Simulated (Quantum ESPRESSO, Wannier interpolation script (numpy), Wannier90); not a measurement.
# 2H NiF2 monolayer: anomalous Hall and Nernst conductivities from Wannier functions, part 3 of 3

Aim: the intrinsic anomalous Hall and Nernst conductivities of 2H NiF2 monolayer, and how far they are converged.

Quantum ESPRESSO and Wannier90; PBE, plane waves, spinors with spin–orbit coupling; Wannier interpolation.

So far. Step 3 (Relaxation): Over 8 geometries the lattice constant goes from 2.574 to 2.765 Å and the thickness between the outer atoms from 2.69 to 2.52 Å; the total force ends at 5.0e-4 eV/Å. Step 4 (Self-consistent run): The run ends ferromagnetic, in the typed pattern.

### 11. Sums over the zone

Level of this step: Wannier interpolation of PBE plane-wave DFT on spinors with spin-orbit coupling, PseudoDojo norm-conserving fully relativistic potentials; rigid bands, intrinsic parts; majority spin along the axis (Wannier interpolation script (numpy)).

The Berry curvature peaks sharply where spin–orbit coupling splits states near the Fermi energy, so the sum is repeated on finer meshes, and a temperature smooths the occupation step.

A script takes Wannier90's subspace and gauge as they are, with no iterations of its own, and reads the exact spin matrices. Pairs of states closer than 0.02 eV are damped in the spin and orbital sums (the key broadening serves the optics alone). Meshes are rounded to multiples of the Wannier mesh, and the results are averaged over the point group, which imposes its zeros and equalities. The cell holds 15.3 Å along the normal, vacuum included. Logs give S/cm of that cell; tables and results give the sheet's conductance, and components with a current or field along the normal have no meaning. The axis is that of the majority spin, which the programs print as a positive magnetization.

File berry.in:

```
seed = w
model = wannier90
reduce_mesh = true
fermi_energy = -2.65423
temperature = 100
threads = 4
electrons = 24
moments = -0.000 0.000 1.598  -0.000 0.000 0.174  0.000 -0.000 0.174
meshes = 66 66 1  144 144 1  216 216 1
outer_window = -26.83 27.75
frozen_window = -26.83 0.35
broadening = 0.1
plane = -0.5 -0.5 -0.0  1 0 0  0 1 0
plane_points = 61
node_window = 0.2
node_mesh = 14
filled_bands = 24
```

Command:

```console
python berry.py berry.in
```

The log of the run:

```text
Wannier interpolation of Berry-phase quantities

 bands 94, functions 28, k-points 36 (6 6 1), neighbours 8
 states in the outer window: 68 to 93; frozen: 26 to 28
 subspace: Omega_I = 12.2975 A^2 [...]; least singular value of the projections 3.57e-01; [...]; share on the trial orbitals 0.9667
 total spread 16.1697 A^2
   n      centre (A)                     spread (A^2)
   1    0.0000    0.0000    7.6700     1.7063
   2    0.0000    0.0000    7.6700     1.7375
   3    0.0000    0.0000    7.6700     0.4301
   4    0.0000    0.0000    7.6700     0.4476
   5    0.0000    0.0003    7.6700     0.3965
   6    0.0000    0.0024    7.6700     0.4239
[...]
sums are averaged over 12 operations of the point group (6 with time reversal)
 Fermi level of the model for 24 electrons at 100 K: -2.6393 eV (+15 meV from the typed one)
 model ready after 2 s

 anomalous Hall conductivity at the Fermi level (S/cm)
   mesh            T = 0: yz          zx          xy    |  T: yz          zx          xy       seconds   points summed
   66   66    1          0.0         0.0        11.1  |         0.0         0.0        29.8       1.7      4356
  144  144    1          0.0         0.0        11.9  |         0.0         0.0        29.7       1.7      3924
  216  216    1          0.0         0.0        12.1  |         0.0         0.0        29.8       3.5      8460
 mesh 66 66 1: spin Hall z:xy x:yz y:zx      11.3      -2.6      -1.2; orbital      59.9    -122.4      26.6; Nernst   0.000   0.000  -0.482
 mesh 144 144 1: spin Hall z:xy x:yz y:zx      11.3      -2.6      -1.2; orbital      60.0    -122.4      26.6; Nernst   0.000   0.000  -0.480
 mesh 216 216 1: spin Hall z:xy x:yz y:zx      11.3      -2.6      -1.2; orbital      60.1    -122.4      26.8; Nernst   0.000   0.000  -0.482
 largest part removed by the averaging on the shifted mesh 66 66 1 (noise of model and mesh): ahc 0, shc 0, ohc 0

 at the Fermi level, T = 100 K: states below 24.000, density of states 3.004 /eV a cell
 anomalous Nernst conductivity yz zx xy (A/(m K)):     0.000     0.000    -0.482
 plasma energies xx yy zz (eV):    0.606    0.606    0.000
 spin moment of the model (muB):    0.000    0.000    1.991
 orbital moment about the atoms (muB):   0.0000   0.0000   0.1630
 spin Hall conductivity ((hbar/e) S/cm); rows current, columns field
   x         0.0        0.0        0.0
             0.0        0.0       -2.6
             0.0        1.2        0.0
   y         0.0        0.0        2.6
             0.0        0.0        0.0
            -1.2        0.0        0.0
   z         0.0       11.3        0.0
           -11.3        0.0        0.0
             0.0        0.0        0.0
 orbital (atom-centred) Hall conductivity ((hbar/e) S/cm); rows current, columns field
   x         0.0        0.0        0.0
             0.0        0.0     -122.4
             0.0      -26.8        0.0
   y         0.0        0.0      122.4
             0.0        0.0        0.0
            26.8        0.0        0.0
   z         0.0       60.1        0.0
           -60.1        0.0        0.0
             0.0        0.0        0.0
[...]
curvature map on 61 x 61 points: largest |Omega| x y z (A^2)        0.0        0.0        4.7

 touching points of neighbouring bands within 0.2 eV: 0 found (0 s; the search isn't exhaustive)
    k (fractional)              lower band  E-EF (eV)  Chern number

 hybrid Wannier centres of the lowest 24 bands of the model
   normal  place   least direct gap (eV)   Chern number
   b3      0.0          0.191                  0

 done after 12 s
```

Run time: 12 s. Hardware: 4 threads of Intel Xeon Platinum 8488C (Sapphire Rapids), shared host; peak memory 0.25 GiB.

The model follows the run's bands within 1.5 eV of the Fermi energy to 0.7 meV r.m.s. and 2.3 meV at worst, inside the 50 and 400 meV that were set as limits.

On the meshes from coarse to fine the Hall conductance at 100 K reads 0.118, 0.117 and 0.118 e²/h. The value is small, and the last step changes it by about 6.1e-4.

On the meshes from coarse to fine the spin Hall component z:xy at 100 K reads 0.045, 0.045 and 0.045 (hbar/e) e²/h. The value is small.

The hybrid Wannier centre by k along the second vector; 7 of 24 lines; values in fraction of the first vector:

| k along the second vector | 1 | 2 | 3 | 4 | 5 | 6 | 7 |
| --- | --- | --- | --- | --- | --- | --- | --- |
| 0.000 | 0 | 0.004 | 0.005 | 0.266 | 0.32 | 0.32 | 0.32 |
| 0.033 | 0 | 0.004 | 0.005 | 0.266 | 0.319 | 0.32 | 0.32 |
| 0.083 | 0 | 0.004 | 0.005 | 0.268 | 0.317 | 0.32 | 0.32 |
| 0.117 | 0 | 0.004 | 0.005 | 0.269 | 0.315 | 0.32 | 0.32 |
| 0.167 | 0 | 0.004 | 0.005 | 0.27 | 0.31 | 0.32 | 0.32 |
| 0.200 | 0 | 0 | 0.004 | 0.005 | 0.269 | 0.307 | 0.32 |
| 0.233 | 0 | 0 | 0 | 0.004 | 0.005 | 0.267 | 0.305 |
| 0.283 | 0 | 0 | 0 | 0.004 | 0.006 | 0.263 | 0.303 |
| 0.317 | 0 | 0 | 0 | 0.004 | 0.006 | 0.259 | 0.303 |
| 0.367 | 0 | 0 | 0 | 0.004 | 0.006 | 0.254 | 0.303 |
| 0.400 | 0 | 0 | 0 | 0.004 | 0.006 | 0.251 | 0.303 |
| 0.433 | 0 | 0 | 0 | 0.004 | 0.006 | 0.249 | 0.303 |
| 0.483 | 0 | 0 | 0 | 0.004 | 0.006 | 0.247 | 0.303 |
| 0.517 | 0 | 0 | 0 | 0.004 | 0.006 | 0.247 | 0.303 |
| 0.567 | 0 | 0 | 0 | 0.004 | 0.006 | 0.249 | 0.303 |
| 0.600 | 0 | 0 | 0 | 0.004 | 0.006 | 0.251 | 0.303 |
| 0.633 | 0 | 0 | 0 | 0.004 | 0.005 | 0.254 | 0.303 |
| 0.683 | 0 | 0 | 0.004 | 0.005 | 0.259 | 0.303 | 0.322 |
| 0.717 | 0 | 0 | 0.004 | 0.005 | 0.262 | 0.304 | 0.322 |
| 0.767 | 0 | 0 | 0.004 | 0.005 | 0.267 | 0.306 | 0.321 |
| 0.800 | 0 | 0 | 0.004 | 0.005 | 0.268 | 0.308 | 0.32 |
| 0.833 | 0 | 0.004 | 0.005 | 0.269 | 0.31 | 0.32 | 0.32 |
| 0.883 | 0 | 0.004 | 0.005 | 0.268 | 0.315 | 0.32 | 0.32 |
| 0.917 | 0 | 0.004 | 0.005 | 0.267 | 0.317 | 0.32 | 0.32 |
| 0.967 | 0 | 0.004 | 0.005 | 0.266 | 0.319 | 0.32 | 0.32 |
| 1.000 | 0 | 0.004 | 0.005 | 0.266 | 0.32 | 0.32 | 0.32 |

The flow of the hybrid Wannier centres of the lowest 24 bands gives Chern number 0; the Fermi energy cuts bands, so no quantised response follows.

T = 100 K, mesh [216, 216, 1]. Anomalous Hall conductivity, xy against shift of the Fermi energy, zero at the neutral filling:

| shift of the Fermi energy (eV) | anomalous Hall conductivity, xy (e²/h) |
| --- | --- |
| -1.50 | -0.476 |
| -1.35 | -0.935 |
| -1.20 | -0.257 |
| -1.05 | -0.108 |
| -0.95 | -0.073 |
| -0.80 | -0.038 |
| -0.65 | -0.062 |
| -0.50 | -0.992 |
| -0.35 | -0.211 |
| -0.20 | 0.053 |
| -0.05 | 0.056 |
| 0.00 | 0.118 |
| 0.05 | 0.797 |
| 0.20 | 0.329 |
| 0.35 | 0.162 |
| 0.50 | -0.039 |
| 0.65 | 0.038 |
| 0.80 | 0 |
| 0.95 | 0 |
| 1.05 | 0 |
| 1.20 | 0 |
| 1.35 | 0 |
| 1.50 | 0 |

T = 100 K, mesh [216, 216, 1]. The spin Hall conductivity, z:xy by shift of the Fermi energy, zero at the neutral filling:

shift of the Fermi energy (eV), spin Hall conductivity, z:xy ((hbar/e) e²/h) and a bar from the least value:
```
    -1.50     -0.233 #########
    -1.40     -0.384 ####
    -1.30     -0.274 ########
    -1.20     -0.101 ##############
    -1.10     -0.064 ###############
    -1.00     -0.043 ################
    -0.90     -0.029 ################
    -0.80     -0.020 #################
    -0.65     -0.035 ################
    -0.55     -0.289 #######
    -0.45     -0.502 
    -0.35     -0.114 #############
    -0.25      0.006 #################
    -0.15      0.016 ##################
    -0.05      0.015 ##################
     0.00      0.045 ###################
     0.05      0.373 ##############################
     0.15      0.256 ##########################
     0.25      0.118 #####################
     0.35      0.079 ####################
     0.45     -0.006 #################
     0.55     -0.030 ################
     0.65      0.013 ##################
     0.80     -0.002 #################
     0.90     -0.002 #################
     1.00     -0.002 #################
     1.10     -0.002 #################
     1.20     -0.002 #################
     1.30     -0.002 #################
     1.40     -0.002 #################
     1.50     -0.002 #################
```

Sign(Ω) log10(1 + |Ω|/Å²), Ω along z of the filled states over k along [1.0, 0.0, 0.0] and k along [0.0, 1.0, 0.0].

Ten even steps from '0' (-0.462) to '9' (0.326), each cell a mean:
```
554433333333445667788767787766
665444333334445667786566657877
766554444444455667786566665677
877655544444455667787566666668
877766555555555667778766666668
887776655555555666778876666667
887776665555555566677788665558
887776698655555579767778877778
777776699832555159986677777777
776666679840455404896666667777
666666666620555542256666666666
555555555555555555555555555555
444444555555555555555555554444
433344444555555101355555444444
333333344445555355445555444333
333333333444555689986555444333
332222333344455568996655544333
332222223334455666666666554433
332222223334455666777766655443
433222222333445667777777665544
443332223333445667778887776654
544333333333445667788888877665
```
Columns: k along [1.0, 0.0, 0.0] from -0.5 to 0.5; rows upwards: k along [0.0, 1.0, 0.0] from -0.5 to 0.5.

### 12. Spin Hall conductivity by postw90

postw90 gives one component by its own formula, as a check of size and sign.

File w.win:

```
(the same file with)
berry = true
berry_task = shc
shc_method = qiao
berry_kmesh = 66 66 1
shc_alpha = 1
shc_beta = 2
shc_gamma = 3
kubo_adpt_smr = false
kubo_smr_fixed_en_width = 0.02
fermi_energy_min = -3.6542
fermi_energy_max = -1.6542
fermi_energy_step = 0.1
```

Command:

```console
OMP_NUM_THREADS=1 mpirun -n 4 postw90.x w > shc.out
```

The log of the run:

```text
[excerpt: banners, tables of k-points and intermediate centres left out]
                                    SYSTEM
                                    ------
                              Lattice Vectors (Ang)
                    a_1     2.765305   0.000000   0.000000
                    a_2    -1.382652   2.394824   0.000000
                    a_3     0.000000   0.000000  15.340000
                   Unit Cell Volume:     101.58790  (Ang^3)
                        Reciprocal-Space Vectors (Ang^-1)
                    b_1     2.272149   1.311826  -0.000000
                    b_2     0.000000   2.623652   0.000000
                    b_3     0.000000  -0.000000   0.409595
 *----------------------------------------------------------------------------*
 |   Site       Fractional Coordinate          Cartesian Coordinate (Ang)     |
 +----------------------------------------------------------------------------+
 | ni   1   0.00000   0.00000   0.50000   |    0.00000   0.00000   7.67000    |
 | f    1   0.33333   0.66667   0.58224   |   -0.00000   1.59655   8.93150    |
 | f    2   0.33333   0.66667   0.41776   |   -0.00000   1.59655   6.40850    |
 *----------------------------------------------------------------------------*
 *-------------------------------- POSTW90 -----------------------------------*
 |  Number of Wannier Functions               :                28             |
 |  Number of electrons per state             :                 1             |
 |  Scissor shift applied to conduction bands :             0.000             |
 |  Number of valence bands                   :       not defined             |
 |  Fermi energy     :      21 steps from   -3.654 to   -1.654 eV             |
 |  Output verbosity (1=low, 5=high)          :                 1             |
[... cut ...]
 | Completeness relation is fully satisfied [Eq. (B1), PRB 56, 12847 (1997)]  |
 +----------------------------------------------------------------------------+
 |                  b_k Vectors (Ang^-1) and Weights (Ang^2)                  |
 |                  ----------------------------------------                  |
 |            No.         b_k(x)      b_k(y)      b_k(z)        w_b           |
 |            ---        --------------------------------     --------        |
 +----------------------------------------------------------------------------+
 |                           b_k Directions (Ang^-1)                          |
 |                           -----------------------                          |
 |            No.           x           y           z                         |
 |            ---        --------------------------------                     |
 +----------------------------------------------------------------------------+
 Reading restart information from file w.chk :
 written on   at 02:55:23 ... done
 Reading overlaps from w.mmn in get_AA_R
 Computed and read Wannier centres different. This can happen for guiding_centres=T
 Reading spin matrices from w.spn in get_SS_R : Created
 Reading spin matrices from w.spn in get_SHC_R : Created
 Reading overlaps from w.mmn in get_SHC_R
 Properties calculated in module  b e r r y
   * Spin Hall Conductivity
     Qiao's SHC (Phys.Rev.B 98.214402)
     Fermi energy scan
 Calculation started
 Interpolation grid: 66 66 1
 Using fixed smearing
       fixed smearing width    0.020 eV
 Output data files related to Spin Hall conductivity:
   * w-shc-fermiscan.dat
 All done: postw90 exiting
```

T = 0 K, mesh [66, 66, 1]. Table of spin Hall conductivity, z:xy by shift of the Fermi energy, zero at the Fermi energy typed for the model:

| shift of the Fermi energy (eV) | spin Hall conductivity, z:xy ((hbar/e) e²/h) |
| --- | --- |
| -1.000 | -0.046 |
| -0.900 | -0.03 |
| -0.800 | -0.02 |
| -0.700 | -0.017 |
| -0.600 | -0.067 |
| -0.500 | -0.501 |
| -0.400 | -0.502 |
| -0.300 | -0.051 |
| -0.200 | 0.014 |
| -0.100 | 0.018 |
| 0.000 | 0.005 |
| 0.100 | 0.429 |
| 0.200 | 0.177 |
| 0.300 | 0.112 |
| 0.400 | 0.027 |
| 0.500 | -0.015 |
| 0.600 | -0.027 |
| 0.700 | 0.002 |
| 0.800 | 0 |
| 0.900 | 0 |
| 1.000 | 0 |

The scan is centred on the Fermi energy typed for the model. At zero temperature and on this coarse mesh it is a rough check: at zero shift it gives 0.005 against 0.045 from the script's dense sum.

### 13. What came out

```json
{
  "state": "ferromagnetic",
  "anomalous Hall conductivity at 100 K, σ_xy": "0.118 e²/h",
  "anomalous Nernst conductivity at 100 K": "-0.74 nA/K, in doubt",
  "spin Hall conductivity z:xy (spin:current,field) at 100 K": "0.045 (hbar/e) e²/h",
  "Wannier functions": "28, miss along the path 0.7 meV r.m.s. near the Fermi energy",
  "index from the hybrid centres": "Chern number 0"
}
```

What this shows: At 100 K the intrinsic Hall conductivity of the sheet is 0.118 e²/h. The spin Hall conductivity z:xy is 0.045 (hbar/e) e²/h. Within ±1.0 eV this spin Hall component is largest in size, about -0.50, with the Fermi energy shifted by -0.45 eV, and it changes sign in that range; away from zero shift the mesh wasn't checked. The flow of the hybrid Wannier centres of the lowest 24 bands gives Chern number 0; the Fermi energy cuts bands, so no quantised response follows. In doubt: the Nernst value (not checked against a second model). A shift of the Fermi energy by ±0.1 eV moves the largest component between 0.056 and 0.89 e²/h, so doping, disorder or another functional can change it much. The curvature on the map reaches about 4.7 Å². In the results only the spin Hall component with the spin along the moments is given; where spin–orbit splittings are small, it also hangs on the damping of close pairs (0.02 eV here). Only the intrinsic part is computed; wherever there are carriers, scattering adds side-jump and skew parts of either sign. The typed magnetic state was kept; it was not shown to be the lowest, and a real sample may order otherwise. Without a Hubbard U, semilocal functionals describe the d shells of such compounds poorly.

[Logs and program files are shortened in this print: banners, set-up blocks, solver, clock and traceback lines can be left out without a mark of their own.]

[Logs are printed without paths, hosts, clocks, repeated set-up lines and the standing remarks that a program may print on its own settings, such as how far it seeks lower states.]

[Hosts, paths, dates, database ids (printed as entryN), source tags and the programs' standing remarks are cut or masked in the printed files.]

[Where a cell is said to come from a database of computed structures, the database is the Materials Project.]

[Lattice constants of own cells that a recipe calls measured were typed without a cited source.]

[This study's Quantum ESPRESSO runs used version 7.5.]
